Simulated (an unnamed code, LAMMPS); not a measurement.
# Liquid 67SiO2-18Na2O-15SrO (mol %) at 3300 K (111 atoms): cheaper and dearer calculations compared, part 2 of 4

One fixed geometry of liquid 67SiO2-18Na2O-15SrO (mol %) at 3300 K (111 atoms) is solved on a ladder of settings. A setting counts as converged where the r.m.s. difference of forces stays under 1 % of the r.m.s. force.

unnamed code; Kohn-Sham DFT, PBE, PAW (set soft_2), plane waves.

The cell: 26 Si, 14 Na, 6 Sr and 65 O. The starting topology of bonds comes from the classical model. Sampling is at Γ alone, for a cell whose shortest periodic width is 12 Å.

So far. Step 3 (Plane-wave single point): The r.m.s. force component of 3.3 eV/Å and the pressure of 8.9 GPa set the scale for the differences below.

**4. Support functions medium**

With localised support functions most steps grow linearly with size, though the diagonalisation grows faster unless the density matrix is cut; this run measures error and cost at this size. Besides, the program derives a nominal cutoff of 464 eV for this run, against the reference's 420.

This step: Kohn-Sham DFT, PBE, PAW (set soft_2), localised support functions (medium) (unnamed code).

The input, input.yaml:

```yaml
crystal:
  lattice:
    - [11.68, 0.0, 0.0]
    - [0.0, 11.68, 0.0]
    - [0.0, 0.0, 11.68]
  atoms:
    [... the 111 atom lines of step 3 ...]
kpoints:
  mp_grid: { grid: [1, 1, 1] }
hamiltonian:
  xc: pbe
scf:
  occupations: { method: fermi_dirac, width: 0.284 }
  eigensolver: { kind: { support_functions: { accuracy: medium } } }
  max_iter: 150
output:
  forces: true
  stress: true
  populations: true
  dos:
    method: { smearing: { sigma: 0.15 } }
    de: 0.1
    projected: { site_lists: { Na: [Na], O: [O], Si: [Si], Sr: [Sr] } }
  eigenvalues: true
```

Started as:

```sh
$ dft run input.yaml --threads 8 --pin off --max-ram 15872MiB --backend cpu --events-out ev --progress --plain --runs-dir out
```

Numbers of over 12 decimals in the logs are rounded to 6 here.

What it wrote:

```text
Warning: scf.eigensolver.kind.support_functions: disabling space-group detection — the functions' gradient is summed over unrotated k-points, so no spatial operation reduces the k-mesh or symmetrises the density; time reversal is kept, so that k and −k are solved as one point where they differ and the mesh holds both, and exact exchange and, on two spinor components, a DFT+U term hold to it where the run has them: [...]
Warning: basis.ecutwfc = 464 eV, auto-derived: no grid that the accuracy of the support functions lays serves the files at the lower one that their records recommend; a deck with other species or settings can derive another value
settings of this run that can trade accuracy for cost: scf.eigensolver.kind.support_functions [...]
[...]
Crystal: 111 atoms, lattice volume = 1593.414 Å³
Basis set: ecut = 464 eV, 36137 PW (Γ), exchange–correlation on 180×180×180 points (8 copies of the dense FFT grid, shifted against one another)
Bands: 449, of which v1, the nominal top of the filled ones, is band 340 counted from 1 (339 counted from 0)
Symmetry: 1 space group operations
k-points: 1
[...]
SCF iter   1: F=—  HF=-95551.731885 eV  |F-HF|=—  |Δ(HF+E_count)|=         —  Δρ=9.92e-2  dr2=1.81e2  ethr=1.00e-1
[...]
SCF iter  14: F=—  HF=-95555.008454 eV  |F-HF|=—  |Δ(HF+E_count)|=   2.34e-3  Δρ=1.39e-5  dr2=5.92e-6  ethr=4.08e-9  κ⁻¹=1.1e-4(r=7)
SCF iter  15: F=-95555.012317 eV  HF=-95555.012317 eV  |F-HF|=2.34e-7  |Δ(HF+E_count)|=   3.86e-3  Δρ=1.01e-5  dr2=1.60e-6  ethr=8.71e-10
SCF 1 converged in 15 iterations: F = -95555.048557 eV  dr2 = 1.60e-6
[...]
output.dos: on the support functions the solved levels are converged up to 5.857 eV from the Fermi level, so that the curves end at 4.962 eV, below the run's highest bands: a larger scf.n_extra_bands or scf.max_iter (beside forces or a stress its default or more) can extend them
SCF converged after 15 iterations
Stability not checked: this state was not tested for a lower state beside it, because the mixer in use, unlike msr1, does not test its closes by its own steps (another_mixer; see scf.mixing.algorithm and scf.lower_state_search)
Free energy (F): -95555.048557 eV
[...]
Internal energy: -95553.566016 eV  (E = F + TS)
E sigma→0 (E₀):  -95554.307286 eV
Entropy (-TS):   -1.482541 eV (-13.356 meV/atom)
Fermi energy:    5.781834 eV
[...]
Σ components = -95555.048557   (vs F -95555.048557, Δ=0.00e0)
--- Forces (eV/Å), atoms counted from 1 ---
  atom   1  Si     1.75824020    -9.22548480     4.02805336
  atom   2  Si    -3.61891728    -5.68414025    -0.09217826
  atom   3  Si    -4.25842323    -2.34928882    -5.96374885
  atom   4  Si    -4.30883455     0.14744408     6.82729099
[...]
atom 111  O     -0.06981256    -3.60302092     2.51016667
  max |Σ_I F_I| component: 6.39e-3 eV/Å
--- Stress (GPa, compression-positive) ---
       10.296136       1.420171       1.106103
        1.420170      10.038802      -2.987824
        1.106101      -2.987821       6.473431
  P = ⅓ Tr σ = 8.9361 GPa (89.361 kbar)
--- Band table (eV) ---
[...]
--- Löwdin populations: 111 sites ---
  site symbol       q [e]
     0     Si      2.3337
     1     Si      2.3225
     2     Si      2.3174
[...]
110      O      7.0359
  spilling = 0.011805 (of n_electrons = 680.000000)
[...]
```

Run time: 56 s. Hardware: 8 threads of AMD EPYC 9B45 (Zen 5), shared host; peak memory 4.5 GiB.

The program notes that the band table was not solved further than the SCF left it and it switched symmetry off.

Keys that differ from the reference: support_functions.accuracy = "medium" and scf.max_iter = 150.

Forces differ from the reference by 1.1 meV/Å r.m.s., 0.034 % of their size, well within a tolerance of 1 %; the energy by -4.5 meV/atom. It took 56 s and 15 cycles; the reference's time can't be set against it, since the two runs asked for unlike analyses.

**5. JTH PAW set (1440 eV)**

The potentials are swapped, which tests an error that a higher cutoff doesn't remove. Both sets freeze the same number of core electrons. Besides, the cutoff goes from 420 to 1440 eV.

This step: Kohn-Sham DFT, PBE, PAW (jth set), plane waves (unnamed code).

input.yaml: that of step 4 with these lines changed.

```diff
@@ -11,6 +11,5 @@
   xc: pbe
+  pseudopotentials: { kind: paw, source: jth }
 scf:
   occupations: { method: fermi_dirac, width: 0.284 }
-  eigensolver: { kind: { support_functions: { accuracy: medium } } }
-  max_iter: 150
 output:
```

What it wrote:

```text
Warning: <dir> the checks of this Si dataset prove no rule for summing its radial tables, as where they were carried onto another mesh than they were made on, and Gregory's rule is taken, under which a leading mesh point left out moves its sums only by what lay on the interval it spanned. [...]
Warning: <dir> the checks of this Na dataset prove no rule for summing its radial tables, as where they were carried onto another mesh than they were made on, and Gregory's rule is taken, under which a leading mesh point left out moves its sums only by what lay on the interval it spanned. [...]
Warning: <dir> the checks of this Sr dataset prove no rule for summing its radial tables, as where they were carried onto another mesh than they were made on, and Gregory's rule is taken, under which a leading mesh point left out moves its sums only by what lay on the interval it spanned. [...]
Warning: <dir> the checks of this O dataset prove no rule for summing its radial tables, as where they were carried onto another mesh than they were made on, and Gregory's rule is taken, under which a leading mesh point left out moves its sums only by what lay on the interval it spanned. [...]
Sr: projections on atomic orbitals take those of the free atom [Ar 3d10] 4s2 4p6 4d0 5s2, of charge +0.00 (hamiltonian.pseudopotentials.projection_atoms); the dataset's partial waves leave at most 1.9e-6 of an orbital's norm unspanned inside its sphere
[...]
Crystal: 111 atoms, lattice volume = 1593.414 Å³
Basis set: ecut = 1440 eV, 197909 PW (Γ), exchange–correlation on 360×360×360 points (8 copies of the dense FFT grid, shifted against one another)
Bands: 485, of which v1, the nominal top of the filled ones, is band 340 counted from 1 (339 counted from 0)
Symmetry: 1 space group operations
[...]
k-points: 1
[...]
SCF iter   1: F=—  HF=-95595.232053 eV  |F-HF|=—  |Δ(HF+E_count)|=         —  Δρ=9.72e-2  dr2=1.71e2  ethr=3.10e-3  ⟨swp⟩=8.0  Hψ=3035  notcnv=0  defer=31
[...]
SCF iter  15: F=—  HF=-95534.889943 eV  |F-HF|=—  |Δ(HF+E_count)|=   1.54e-7  Δρ=2.97e-6  dr2=1.48e-7  ethr=8.24e-11  ⟨swp⟩=4.0  Hψ=734  notcnv=0  defer=15
SCF iter  16: F=-95534.889943 eV  HF=-95534.889943 eV  |F-HF|=6.24e-9  |Δ(HF+E_count)|=   3.67e-8  Δρ=1.14e-6  dr2=2.06e-8  ethr=1.47e-11  ⟨swp⟩=29.0  Hψ=3415  notcnv=0
SCF 1 converged in 16 iterations: F = -95534.889943 eV  dr2 = 2.06e-8
[...]
SCF converged after 16 iterations
Free energy (F): -95534.889943 eV
[...]
Internal energy: -95533.394249 eV  (E = F + TS)
E sigma→0 (E₀):  -95534.142096 eV
Entropy (-TS):   -1.495695 eV (-13.475 meV/atom)
Fermi energy:    5.782590 eV
[...]
Σ components = -95534.889943   (vs F -95534.889943, Δ=0.00e0)
--- Forces (eV/Å), atoms counted from 1 ---
  atom   1  Si     1.69160614    -8.90408400     3.91224486
  atom   2  Si    -3.59347255    -5.46425135    -0.20507749
  atom   3  Si    -4.14810844    -2.34805323    -5.83620924
  atom   4  Si    -4.20235690     0.26520073     6.63235400
[...]
atom 111  O     -0.13162737    -3.37056174     2.31383372
  max |Σ_I F_I| component: 2.51e-5 eV/Å
--- Stress (GPa, compression-positive) ---
        9.247766       1.344907       1.046715
        1.344907       9.071218      -2.921088
        1.046715      -2.921088       5.523616
  P = ⅓ Tr σ = 7.9475 GPa (79.475 kbar)
--- Band table (eV) ---
[...]
--- Löwdin populations: 111 sites ---
  site symbol       q [e]
     0     Si      2.2261
     1     Si      2.2006
     2     Si      2.2397
[...]
110      O      6.8039
  spilling = 0.008372 (of n_electrons = 680.000000)
```

The job ended after 68 s (8 threads; peak memory 15 GiB; 8.3 min of CPU time).

The program notes that it cut back its work space to fit the memory limit. Further notices: radial quadrature taken.

Keys that differ from the reference: hamiltonian.pseudopotentials.kind = "paw" and hamiltonian.pseudopotentials.source = "jth".

Forces differ from the reference by 134 meV/Å r.m.s., 4.1 % of their size; the pressure by -0.98 GPa. It took 68 s and 16 cycles; the reference's time can't be set against it, since the two runs asked for unlike analyses.

**6. Cutoff 250 eV**

The basis is cut, and this run measures the price in accuracy. It goes from 420 to 250 eV.

This step: Kohn-Sham DFT, PBE, PAW (set soft_2), plane waves (unnamed code).

input.yaml: that of step 5 with these lines changed.

```diff
@@ -11,3 +11,2 @@
   xc: pbe
-  pseudopotentials: { kind: paw, source: jth }
 scf:
@@ -17,3 +16,3 @@
   stress: true
-  populations: true
+  populations: intrinsic
   dos:
@@ -23 +22,3 @@
   eigenvalues: true
+basis:
+  ecutwfc: "250 eV"
```

What it wrote:

```text
Warning: basis.ecutwfc = 250 eV is below the records' recommended 420 eV, and the density's cutoff is lower with it unless basis.ecutrho_ratio is high enough to keep the records' density cutoff: compare with a run at a higher cutoff
[...]
Crystal: 111 atoms, lattice volume = 1593.414 Å³
Basis set: ecut = 250 eV, 14243 PW (Γ), exchange–correlation on 128×128×128 points (8 copies of the dense FFT grid, shifted against one another)
Bands: 485, of which v1, the nominal top of the filled ones, is band 340 counted from 1 (339 counted from 0)
Symmetry: 1 space group operations
[...]
k-points: 1
[...]
SCF iter   1: F=—  HF=-95427.657036 eV  |F-HF|=—  |Δ(HF+E_count)|=         —  Δρ=4.97e-2  dr2=1.45e1  ethr=1.77e-3  ⟨swp⟩=7.0  Hψ=2378  notcnv=0  defer=11
[...]
SCF iter  14: F=-95424.631390 eV  HF=-95424.631390 eV  |F-HF|=2.20e-8  |Δ(HF+E_count)|=   2.12e-8  Δρ=1.50e-6  dr2=4.17e-8  ethr=1.47e-11  ⟨swp⟩=14.0  Hψ=1905  notcnv=0
SCF 1 converged in 14 iterations: F = -95424.631390 eV  dr2 = 4.17e-8
[...]
SCF converged after 14 iterations
Free energy (F): -95424.631390 eV
[...]
Internal energy: -95423.109072 eV  (E = F + TS)
E sigma→0 (E₀):  -95423.870231 eV
Entropy (-TS):   -1.522318 eV (-13.715 meV/atom)
Fermi energy:    5.752399 eV
[...]
--- Forces (eV/Å), atoms counted from 1 ---
  atom   1  Si     1.60911005    -8.90147382     3.74715309
  atom   2  Si    -3.26979589    -5.58359422    -0.20317641
  atom   3  Si    -4.04145647    -2.19427789    -5.76265318
  atom   4  Si    -3.85622810     0.19339503     6.72860544
  atom   5  Si     3.22580672    -3.12562099     4.59048493
  atom   6  Si     0.57740090    -1.48798554    -4.42723993
  atom   7  Si     3.01013027     2.09881433    -0.18797836
  atom   8  Si    -8.67090027    -8.84126528    -5.85429694
  atom   9  Si     3.12123781    -4.35308322    -4.32172862
  atom  10  Si     5.68049684    -0.14442116     1.74346312
  atom  11  Si     5.92839708    -4.70856364     0.80831900
  atom  12  Si     4.72800252    -5.06928591    -0.64855998
  atom  13  Si     5.23811906    -3.14393363     3.01283323
  atom  14  Si     4.40039346     3.60196773    -2.35972814
[...]
atom 110  O      0.64933630    -2.40714388    10.75169296
  atom 111  O     -0.03358405    -3.85383926     2.71651505
  max |Σ_I F_I| component: 2.98e-4 eV/Å
--- Stress (GPa, compression-positive) ---
       11.181320       1.308840       1.211020
        1.308840      10.927148      -2.847567
        1.211019      -2.847567       7.179389
  P = ⅓ Tr σ = 9.7626 GPa (97.626 kbar)
--- Band table (eV) ---
[...]
--- intrinsic populations: 111 sites ---
  site symbol       q [e]
     0     Si      2.3163
     1     Si      2.3079
     2     Si      2.3024
[...]
110      O      7.1854
  spilling = 0.000000 (of n_electrons = 680.000000)
```

It took 4.3 s on 8 threads; peak memory 1.4 GiB.

The program notes that the cutoff lies under the one recommended for these potentials.

Forces differ from the reference by 161 meV/Å r.m.s., 4.9 % of their size, over a tolerance of 1 %; the energy by +1170 meV/atom and the pressure by +0.83 GPa. The setting is coarser than the default on purpose.

**7. Functional HSE06**

HSE06 mixes in a quarter of exact exchange at short range, which counters self-interaction, at a higher cost.

This step: Kohn-Sham DFT, HSE06, PAW (set soft_2), plane waves (unnamed code).

input.yaml: that of step 6 with these lines changed.

```diff
@@ -10,3 +10,3 @@
 hamiltonian:
-  xc: pbe
+  xc: hse06
 scf:
@@ -16,3 +16,3 @@
   stress: true
-  populations: intrinsic
+  populations: true
   dos:
@@ -22,3 +22 @@
   eigenvalues: true
-basis:
-  ecutwfc: "250 eV"
```

What it wrote:

```text
Warning: output.stress: scf.convergence.dr2_threshold = 1e-7 eV (the SCF's general default) is looser than the 1.6e-9 eV advised for a printed stress (1e-10 eV for each atom of the cell: 111, of which 16 are counted). What an SCF threshold leaves in a stress goes as its square root, and in the free energy as the threshold itself, and one threshold admits the most on a small cell: [...]
Warning: output.stress: scf.exx.energy_threshold = 1e-6 eV is looser than the 1.6e-7 eV advised for a stress under a hybrid functional (1e-8 eV for each atom of the cell: 111, of which 16 are counted). Every SCF of the exchange loop can meet its threshold on dr2 while the loop round them stops early: [...]
[...]
exact exchange: scf.exx.singularity resolves to wigner_seitz, which cuts the screened interaction at the faces of the exchange supercell's Wigner-Seitz cell, so that each pair interacts once, at the shortest of its separations (the periodic images that this leaves out come, [...]
[...]
Crystal: 111 atoms, lattice volume = 1593.414 Å³
Basis set: ecut = 420 eV, 31103 PW (Γ), exchange–correlation on 160×160×160 points (8 copies of the dense FFT grid, shifted against one another)
Bands: 485, of which v1, the nominal top of the filled ones, is band 340 counted from 1 (339 counted from 0)
Symmetry: 1 space group operations
[...]
k-points: 1
[...]
SCF iter   1: F=—  HF=-95554.554147 eV  |F-HF|=—  |Δ(HF+E_count)|=         —  Δρ=5.03e-3  dr2=7.12e-1  ethr=1.77e-3  ⟨swp⟩=14.0  Hψ=2740  notcnv=0
[...]
SCF iter  17: F=—  HF=-95554.489186 eV  |F-HF|=—  |Δ(HF+E_count)|=   2.20e-9  Δρ=2.81e-7  dr2=1.45e-9  ethr=5.27e-12 (applied; sched 1.00e-12)  ⟨swp⟩=3.0  Hψ=847  notcnv=0
SCF iter  18: F=-95554.489186 eV  HF=-95554.489186 eV  |F-HF|=3.06e-10  |Δ(HF+E_count)|=   1.15e-9  Δρ=1.55e-7  dr2=3.82e-10  ethr=5.21e-12 (applied; sched 1.00e-12)  ⟨swp⟩=3.0  Hψ=842  notcnv=0
SCF 1 converged in 18 iterations: F = -95554.489186 eV  dr2 = 3.82e-10
[...]
Exchange kernel: α = 0.2500, screened, ω = 0.2079 Å⁻¹, Wigner–Seitz truncation, v(0) = 970.3789 eV·Å³, q-mesh 1×1×1, nearest image of the exchange supercell L = 11.68 Å, pair-density grid 60×60×60, without the augmentation charges, whose exchange is taken in its separable form (sized by the pseudopotential files, [...]
Frozen-core exchange: fock
iter 1 solved again at ethr=4.12e-4 eV; its pass at ethr=1.00e-1 eV (dr2=2.80e0 eV) is discarded
SCF iter   1: F=—  HF=-95575.314860 eV  |F-HF|=—  |Δ(HF+E_count)|=         —  Δρ=9.94e-3  dr2=3.17e0  ethr=4.12e-4  ⟨swp⟩=6.0  Hψ=2185  notcnv=0
[...]
SCF iter  12: F=—  HF=-95574.795545 eV  |F-HF|=—  |Δ(HF+E_count)|=   1.75e-3  Δρ=5.32e-5  dr2=1.89e-4  ethr=1.32e-7  ⟨swp⟩=6.0  Hψ=877  notcnv=0  defer=4
SCF iter  13: F=-95574.795630 eV  HF=-95574.795643 eV  |F-HF|=1.26e-5  |Δ(HF+E_count)|=   9.81e-5  Δρ=3.57e-5  dr2=3.94e-5  ethr=1.62e-8  ⟨swp⟩=6.0  Hψ=1057  notcnv=0  defer=7
SCF 2 stopped early in 13 iterations: F = -95574.795630 eV  dr2 = 3.94e-5
  Residual-converged pass: ⟨swp⟩=4.0  Hψ=1347  notcnv=0  max |occ|·‖R‖ = 5.5e-6 eV (tolerance 6.7e-6 eV)  dr2=4.05e-5  dr2_onsite=9.62e-7  max |Δocc| = 3.6e-10
[...]
hybrid outer 1: dexx = +2.973e-1 eV, tail = 3.55e-4 eV
[...]
Frozen-core exchange: fock
SCF iter   1: F=—  HF=-95574.791738 eV  |F-HF|=—  |Δ(HF+E_count)|=         —  Δρ=4.37e-5  dr2=1.46e-5  ethr=2.61e-7  ⟨swp⟩=20.0  Hψ=1386  notcnv=3
[...]
SCF iter   6: F=—  HF=-95574.791743 eV  |F-HF|=—  |Δ(HF+E_count)|=   1.14e-8  Δρ=1.99e-6  dr2=6.40e-8  ethr=2.80e-11  ⟨swp⟩=6.0  Hψ=1019  notcnv=0  defer=13
SCF iter   7: F=-95574.791743 eV  HF=-95574.791743 eV  |F-HF|=5.68e-10  |Δ(HF+E_count)|=   8.60e-9  Δρ=7.02e-7  dr2=3.45e-9  ethr=8.84e-12  ⟨swp⟩=6.0  Hψ=924  notcnv=0  defer=13
SCF 3 converged in 7 iterations: F = -95574.791743 eV  dr2 = 3.45e-9
[...]
hybrid outer 2: dexx = +9.539e-6 eV, tail = 6.49e-8 eV, Δε = 3.79e-3 eV (about 5.63e-5 eV left of the loop's levels), ΔF = 1.44e-2 eV/Å (tail 9.29e-4)
hybrid SCF converged: 2 outer / 20 inner (+18 warm-up), last move |dexx| = 9.54e-6 eV, tail = 6.49e-8 eV
[...]
Free energy (F): -95574.791743 eV
Frozen-core exchange: fock
[...]
Internal energy: -95574.093063 eV  (E = F + TS)
E sigma→0 (E₀):  -95574.442403 eV
Entropy (-TS):   -0.698680 eV (-6.294 meV/atom)
Fermi energy:    5.710087 eV
[...]
Σ components = -95574.791743   (vs F -95574.791743, Δ=0.00e0)
--- Forces (eV/Å), atoms counted from 1 ---
  atom   1  Si     1.63963174    -8.78864953     4.09331201
  atom   2  Si    -4.16186605    -5.43613700    -0.42175043
  atom   3  Si    -4.33751911    -2.62748619    -6.14433726
  atom   4  Si    -4.52613678     0.49619256     6.77830742
[...]
atom 111  O      0.03622830    -3.31742704     2.18752421
  max |Σ_I F_I| component: 1.70e-4 eV/Å
--- Stress (GPa, compression-positive) ---
        5.934980       1.314488       1.174554
        1.314488       5.929227      -2.956142
        1.174553      -2.956141       2.125862
  P = ⅓ Tr σ = 4.6634 GPa (46.634 kbar)
--- Band table (eV) ---
[...]
--- Löwdin populations: 111 sites ---
  site symbol       q [e]
     0     Si      2.2695
     1     Si      2.2410
     2     Si      2.2532
[...]
110      O      7.0695
  spilling = 0.011736 (of n_electrons = 680.000000)
```

Elapsed: 1.9 min, on 8 threads; peak memory 6.8 GiB.

The program notes that the exchange threshold is loose for the stress and the SCF threshold is loose for the stress.

Forces differ from the reference by 312 meV/Å r.m.s., 9.4 % of their size; the pressure by -4.3 GPa. It took 1.9 min and 38 cycles; the reference's time can't be set against it, since the two runs asked for unlike analyses.

Read from the output:

```
free energy                             : -95574.7917 eV
free energy per atom                    : -861.0342 eV/atom
SCF cycles                              : 38
pressure                                : 4.663 GPa
r.m.s. force component                  : 3.285 eV/Å
longest force                           : 19.43 eV/Å
Fermi energy                            : 5.71 eV
levels partly filled by over 2 per cent : 3
spilling of the projection              : 0.01174
```

Length of the force by element:

```tsv
element	coordination	atoms	mean length of the force (eV/Å)	spread	least	most
Na	all	14	1.41	0.688	0.376	3.09
O	all	65	4.45	3.39	0.173	19.4
Si	all	26	6.95	3.02	0.758	13.9
Sr	all	6	2.06	0.520	1.51	2.95
```

Löwdin charges by element (they lack the spilled electrons, 0.072 e an atom on average):

```tsv
element	coordination	atoms	mean charge (e)	spread	least	most
Na	all	14	0.792	0.023	0.760	0.847
O	all	65	-0.902	0.0926	-1.09	-0.747
Si	all	26	1.71	0.0724	1.58	1.84
Sr	all	6	1.83	0.0262	1.79	1.86
```

Density of states as counts of states in windows of 1 eV (from the Fermi level), total and the larger projections:

```tsv
from (eV)	to (eV)	total	O p	Si p
-10	-9	26.2	20.1	4.1
-9	-8	31.3	25.4	3.4
-8	-7	52.0	43.9	3.9
-7	-6	50.8	44.8	2.6
-6	-5	55.2	50.2	1.9
-5	-4	47.8	44.3	1.1
-4	-3	46.2	43.1	1.1
-3	-2	22.7	21.3	0.5
-2	-1	9.7	9.1	0.2
-1	0	2.0	1.8	0.1
0	1	3.5	0.5	0.7
1	2	5.5	0.7	0.7
2	3	11.8	1.3	1.6
3	4	23.0	2.2	3.7
4	5	37.2	2.9	7.0
```

Between -26 and -10 eV lie 207 more states.

The stored curve holds about 551 of the 680 electrons; the rest, give or take the few that broadening carries across the Fermi level, lie in deeper levels below its range.

The levels nearest the highest filled one (over half full), pooled over k-points and spins:

```tsv
level less the highest filled one (eV)	occupation
-1.41	2.00
-1.26	2.00
-1.13	1.99
-1.10	1.99
-0.871	1.98
0	1.67
0.981	0.277
1.42	0.066
1.70	0.025
2.36	0.003
2.46	0.002
2.95	0
```

(Part 2 of 4 ends here.)

[Logs are printed without paths, hosts, clocks, repeated set-up lines and the standing remarks that a program may print on its own settings, such as how far it seeks lower states.]

[Hosts, paths, dates, database ids (printed as entryN), source tags and the programs' standing remarks are cut or masked in the printed files.]
